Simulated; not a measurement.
# Simulated STM of Ir(110)-(1x3)-Au surface alloy, part 3 of 3

Aim: Tersoff-Hamann images and vacuum spectra of Ir(110)-(1x3)-Au surface alloy.

Plane-wave DFT, PBE, built-in PAW (the session's first sound run).

So far, work function, upper face (eV): step 2 (relaxation) 5.03.

## (3) Band densities for the images (continued)

Level of this step: plane-wave DFT, PBE, built-in PAW; Tersoff-Hamann images.

Band density in the ca plane at fractional y = 0.000, with atoms of Ir and Au within 0.2 Å of it.

Ten steps, logarithmic in the rise over the least value, from '0' (0.00 Å⁻³) to '9' (0.61 Å⁻³), each cell a mean:
```
00135899985246887426999975310000000000000000
00134788863135765313677764210000000000000000
00123444322223332222234442100000000000000000
00012222223332112333222221100000000000000000
00012332222332222333322221100000000000000000
00124565531124553322123343210000000000000000
00135788974146885431266665320000000000000000
01235789985268888641478776421000000000000000
01235799984257887631477775421000000000000000
00134677763135774321145554310000000000000000
00123444321223332233212232110000000000000000
00012222123332112333322221100000000000000000
00012333222332112332223322100000000000000000
00124566542123443212355653210000000000000000
00135798974136776315888874210000000000000000
00135799985246876436999875310000000000000000
00135799985247876325899975310000000000000000
00124687863135665313677764210000000000000000
00113444322223333322234432100000000000000000
00011222123332112333222221100000000000000000
00012232222332222332222321100000000000000000
00123566542134554321345543210000000000000000
00135798984146776314888874210000000000000000
00135799985247876326899875310000000000000000
```
Columns run along c (16.0 Å, from fractional 0.26 to 0.97 of the cell), rows up along a (11.5 Å). Atoms in or near the plane, at fractional coordinates: Ir at (0.37, 0.00), Ir at (0.37, 0.33), Ir at (0.37, 0.67), Ir at (0.49, 0.00), Ir at (0.49, 0.33), Ir at (0.49, 0.67), Ir at (0.61, 0.00), Ir at (0.61, 0.33), Au at (0.62, 0.67).

By hand: a state at energy E under a flat barrier decays with κ = 0.512 √(barrier in eV) Å⁻¹. For the window at +0.1 V the mean barrier is 5.02 − (+0.05) = 4.97 eV, so κ = 1.14 Å⁻¹ for states at the zone centre; the fit gives 1.15 Å⁻¹. The two agree.

Over the biases and setpoints the corrugation runs from 0.19 to 0.60 Å.

## (4) The same run with other settings

A run with a changed input: it repeats the earlier run that gave the images with kpoints.mp_grid.grid from [6, 22, 1] to [2, 6, 1]; its output block differs too.

input.yaml

```yaml
crystal:
  lattice:
    - [11.52, 0.0, 0.0]
    - [0.0, 2.7152900398, 0.0]
    - [0.0, 0.0, 22.7305800795]
  atoms:
    - { symbol: Ir, position: [1.7e-09, 0.0, 0.3739455821] }
    - { symbol: Ir, position: [0.3333333317, 0.0, 0.3739455821] }
    - { symbol: Ir, position: [0.6666666667, 0.0, 0.3739455821] }
    - { symbol: Ir, position: [0.1666666667, 0.5, 0.4336732712] }
    - { symbol: Ir, position: [0.5000000017, 0.5, 0.4336732712] }
    - { symbol: Ir, position: [0.8333333317, 0.5, 0.4336732712] }
    - { symbol: Ir, position: [-0.0003728879, 0.0, 0.4910731268] }
    - { symbol: Ir, position: [0.3337062212, 0.0, 0.4910731268] }
    - { symbol: Ir, position: [0.6666666667, 0.0, 0.4906993618] }
    - { symbol: Ir, position: [0.1666666667, 0.5, 0.558091684] }
    - { symbol: Ir, position: [0.498548959, 0.5, 0.5544623305] }
    - { symbol: Ir, position: [0.8347843743, 0.5, 0.5544623305] }
    - { symbol: Ir, position: [-0.0011689989, 0.0, 0.6076090849] }
    - { symbol: Ir, position: [0.3345023322, 0.0, 0.6076090849] }
    - { symbol: Au, position: [0.6666666667, 0.0, 0.6212865487] }
kpoints:
  mp_grid: { grid: [2, 6, 1] }
hamiltonian:
  xc: pbe
scf:
  occupations: { method: fermi_dirac, width: 0.05 }
  convergence: { dr2_threshold: 1.0e-09 }
  n_extra_bands: 30
efield:
  axis: 3
  dipole_correction: true
  ramp_position: 0.97
  ramp_width: 0.06
output:
  band_densities: [{ e_range: [-0.5, 0] }, { e_range: [0, 0.5] }]
  write_potential: true
  write_density: true
  volumetric_format: npy
```

Started as:

```sh
$ dft run input.yaml --threads 4 --pin off --max-ram 6144MiB --backend cpu --events-out ev --progress --plain --runs-dir out
```

Numbers of over 12 decimals in the logs are rounded to 6 here.

Log:

```text
[...]
Crystal: 15 atoms, lattice volume = 711.016 Å³
Basis set: ecut = 420 eV, 13977 PW (Γ)
Bands: 159, of which v1, the nominal top of the filled ones, is band 129 counted from 1 (128 counted from 0)
Symmetry: 4 space group operations
[...]
k-points: 8 of 12
[...]
SCF iter   1: F=—  HF=-180232.437269 eV  |F-HF|=—  |Δ(HF+E_count)|=         —  Δρ=7.28e-3  dr2=7.86e-1  ethr=1.77e-3  p=-0.012 e·Å  D=-2.99e-3 V/Å  ΔV_dip=0.07 eV  dr2_dipole=5.12e-2  V_vac-E_F(+/−)=4.84/4.78 eV  ⟨swp⟩=8.0  Hψ=5327  notcnv=0  defer=50
[...]
SCF iter  12: F=-180232.409199 eV  HF=-180232.409199 eV  |F-HF|=6.40e-10  |Δ(HF+E_count)|=   4.25e-9  Δρ=1.45e-7  dr2=3.13e-10  ethr=1.00e-12  p=-0.024 e·Å  D=-6.00e-3 V/Å  ΔV_dip=0.14 eV  dr2_dipole=1.13e-11  V_vac-E_F(+/−)=5.00/4.86 eV  ⟨swp⟩=20.4  Hψ=4461  notcnv=0
SCF 1 converged in 12 iterations: F = -180232.409199 eV  dr2 = 3.13e-10
[...]
WARN: The output density's exchange-correlation potential varies sharply where the density is thin. Do not read a vacuum level from v_tot or v_xc, or from such a field of the output density. On a cell that repeats whose density bears no net charge and no dipole along the vacuum's axis use v_es (v_loc + v_h of the components); under efield.dipole_correction with no amplitude use v_es + v_field, which holds any externa [...]
SCF converged after 12 iterations
Free energy (F): -180232.409199 eV
[...]
Internal energy: -180232.204619 eV  (E = F + TS)
E sigma→0 (E₀):  -180232.306909 eV
Entropy (-TS):   -0.204580 eV (-13.639 meV/atom)
Fermi energy:    4.195203 eV
Dipole field:    D = -0.006002 V/Å  (p = -0.023583 e·Å, saw-weighted, corrected)
Work function:   Φ+ = 5.0011 eV   Φ− = 4.8647 eV
[...]
--- Band table (eV; the first three rows and the last of 8) ---
  k-point 0: bands = [... 125 lower, 3.7502, 3.7527, 3.7688, 3.9931, 4.1713, 4.2280, 4.2885, 4.2977, ... 26 higher]
  k-point 1: bands = [... 125 lower, 3.6010, 3.6264, 3.6874, 3.8577, 3.8837, 4.0709, 4.0765, 4.0940, ... 26 higher]
  k-point 2: bands = [... 125 lower, 4.0486, 4.0831, 4.2386, 4.2517, 4.3077, 4.3517, 4.4672, 4.5597, ... 26 higher]
  k-point 7: bands = [... 125 lower, 4.9795, 4.9919, 5.1187, 5.1959, 5.2363, 5.2587, 5.2898, 5.2929, ... 26 higher]
--- Band densities, each state counted as filled ---
  window                                       electrons  max residual (eV)  cut levels
  e_range: [-0.5, 0]                            9.500000             2.3e-6           0
  e_range: [0, 0.5]                            11.333333             2.7e-5           0
```

It took 38 s on 4 threads of Arm Neoverse V1, shared host; peak memory 2.6 GiB.

| quantity | this run | earlier run | difference |
| --- | --- | --- | --- |
| work function, upper face (eV) | 5.001 | 5.017 | -0.016 |
| work function, lower face (eV) | 4.865 | 4.889 | -0.024 |
| dipole along the normal (e·Å) | -0.02358 | -0.02213 | -0.0015 |
| decay constant at -0.5 V (Å⁻¹) | 1.229 | 1.242 | -0.013 |
| corrugation at -0.5 V, setpoint from 3 Å (Å) | 0.5435 | 0.5044 | 0.039 |
| decay constant at +0.5 V (Å⁻¹) | 1.166 | 1.154 | 0.012 |
| corrugation at +0.5 V, setpoint from 3 Å (Å) | 0.4511 | 0.5481 | -0.097 |

What moves beyond 0.01 in its unit (for the dipole 0.5 % and 5e-5 e·Å, for corrugations under 0.1 Å a tenth of their size): dipole along the normal (-0.00146 e·Å), corrugation at +0.5 V, setpoint from 3 Å (-0.097 Å), corrugation at -0.5 V, setpoint from 3 Å (+0.0391 Å), work function, lower face (-0.0241 eV) and work function, upper face (-0.0157 eV), among others.

The change shows in the results, which are not taken further.

## (5) A changed input

Another changed input: it repeats the earlier run that gave the images with kpoints.mp_grid.grid from [6, 22, 1] to [4, 15, 1]; its output block differs too.

Changes to input.yaml since step 4:

```diff
@@ -22,3 +22,3 @@
 kpoints:
-  mp_grid: { grid: [2, 6, 1] }
+  mp_grid: { grid: [4, 15, 1] }
 hamiltonian:
```

Log:

```text
[...]
Crystal: 15 atoms, lattice volume = 711.016 Å³
Basis set: ecut = 420 eV, 13977 PW (Γ)
Bands: 159, of which v1, the nominal top of the filled ones, is band 129 counted from 1 (128 counted from 0)
Symmetry: 4 space group operations
[...]
k-points: 24 of 60
[...]
SCF iter   1: F=—  HF=-180232.607023 eV  |F-HF|=—  |Δ(HF+E_count)|=         —  Δρ=7.11e-3  dr2=7.65e-1  ethr=1.77e-3  p=-0.012 e·Å  D=-2.99e-3 V/Å  ΔV_dip=0.07 eV  dr2_dipole=6.11e-2  V_vac-E_F(+/−)=4.85/4.78 eV  ⟨swp⟩=7.9  Hψ=16183  notcnv=0  defer=152
[...]
SCF iter  12: F=-180232.579278 eV  HF=-180232.579278 eV  |F-HF|=1.16e-9  |Δ(HF+E_count)|=   7.60e-9  Δρ=1.96e-7  dr2=6.35e-10  ethr=1.00e-12  p=-0.021 e·Å  D=-5.42e-3 V/Å  ΔV_dip=0.12 eV  dr2_dipole=1.79e-13  V_vac-E_F(+/−)=5.01/4.89 eV  ⟨swp⟩=17.4  Hψ=13702  notcnv=0
SCF 1 converged in 12 iterations: F = -180232.579278 eV  dr2 = 6.35e-10
[...]
SCF converged after 12 iterations
Free energy (F): -180232.579278 eV
[...]
Internal energy: -180232.390515 eV  (E = F + TS)
E sigma→0 (E₀):  -180232.484897 eV
Entropy (-TS):   -0.188763 eV (-12.584 meV/atom)
Fermi energy:    4.181006 eV
Dipole field:    D = -0.005415 V/Å  (p = -0.021277 e·Å, saw-weighted, corrected)
Work function:   Φ+ = 5.0130 eV   Φ− = 4.8899 eV
[...]
--- Band table (eV; the first three rows and the last of 24) ---
  k-point 0: bands = [... 125 lower, 3.7456, 3.7495, 3.7517, 3.9804, 4.1690, 4.2243, 4.2829, 4.2833, ... 26 higher]
  k-point 1: bands = [... 125 lower, 3.5776, 3.5967, 3.8967, 3.9760, 4.0046, 4.1237, 4.1674, 4.1998, ... 26 higher]
  k-point 2: bands = [... 125 lower, 3.6276, 3.6812, 3.6954, 3.8737, 3.8821, 4.0680, 4.1120, 4.1123, ... 26 higher]
  k-point 23: bands = [... 125 lower, 4.8598, 4.9172, 5.0139, 5.0408, 5.1126, 5.1889, 5.1898, 5.2155, ... 26 higher]
--- Band densities, each state counted as filled ---
  window                                       electrons  max residual (eV)  cut levels
  e_range: [-0.5, 0]                           10.100000             3.7e-6           0
  e_range: [0, 0.5]                            10.300000             6.4e-5           0
```

Elapsed: 2.4 min, on 4 threads; peak memory 4.1 GiB.

```
                                    quantity  this run  earlier run  difference
              work function, upper face (eV)     5.013        5.017     -0.0038
              work function, lower face (eV)     4.890        4.889      0.0011
               dipole along the normal (e·Å)  -0.02128     -0.02213      8.5e-4
              decay constant at -0.5 V (Å⁻¹)     1.238        1.242     -0.0045
corrugation at -0.5 V, setpoint from 3 Å (Å)    0.5082       0.5044      0.0038
              decay constant at +0.5 V (Å⁻¹)     1.154        1.154      7.7e-5
corrugation at +0.5 V, setpoint from 3 Å (Å)    0.5909       0.5481       0.043
```

What moves beyond 0.01 in its unit (for the dipole 0.5 % and 5e-5 e·Å, for corrugations under 0.1 Å a tenth of their size): dipole along the normal (+0.00085 e·Å) and corrugation at +0.5 V, setpoint from 3 Å (+0.0428 Å).

The change shows in the results, which are not taken further.

## (6) Outcome

```
work function                                                       : 5.02 eV
filled states, sample bias -0.1 V, setpoint the mean density at 3 Å : corrugation 0.60 Å, highest over Au
filled states, sample bias -0.1 V, setpoint the mean density at 5 Å : corrugation 0.35 Å, highest over Au
filled states, sample bias -0.5 V, setpoint the mean density at 3 Å : corrugation 0.50 Å, highest over Au
filled states, sample bias -0.5 V, setpoint the mean density at 5 Å : corrugation 0.28 Å, highest over Au
filled states, sample bias -1 V, setpoint the mean density at 3 Å   : corrugation 0.53 Å, highest over Au
filled states, sample bias -1 V, setpoint the mean density at 5 Å   : corrugation 0.26 Å, highest over Au
empty states, sample bias +0.1 V, setpoint the mean density at 3 Å  : corrugation 0.59 Å, highest over Ir
empty states, sample bias +0.1 V, setpoint the mean density at 5 Å  : corrugation 0.37 Å, highest 1.3 Å off the nearest upper atom (Ir)
empty states, sample bias +0.5 V, setpoint the mean density at 3 Å  : corrugation 0.55 Å, highest over Ir
empty states, sample bias +0.5 V, setpoint the mean density at 5 Å  : corrugation 0.26 Å, highest over Ir
empty states, sample bias +1 V, setpoint the mean density at 3 Å    : corrugation 0.49 Å, highest over Ir
empty states, sample bias +1 V, setpoint the mean density at 5 Å    : corrugation 0.19 Å, highest over Ir
```

What this shows: The bright spots lie over Au in the filled states and over Ir or, by bias and height, over a site between the upper atoms in the empty states, with corrugations from 0.19 to 0.60 Å. Between 3 and 5 Å the density falls as exp(−2κz) with κ from 1.15 to 1.27 Å⁻¹, so the current drops by a factor of 10.0 to 13 per ångström. Windows of 0.1 eV or less hold few states of the mesh, so their images are sensitive to sampling. The Tersoff-Hamann model takes an s-wave tip and leaves out forces between tip and sample. The in-plane cell was held at the value typed in, not relaxed. Spin-orbit coupling is left out, which matters for the bands of elements this heavy.

[Logs are printed without paths, hosts, clocks, repeated set-up lines and the standing remarks that a program may print on its own settings, such as how far it seeks lower states.]

[Hosts, paths, dates, database ids (printed as entryN), source tags and the programs' standing remarks are cut or masked in the printed files.]
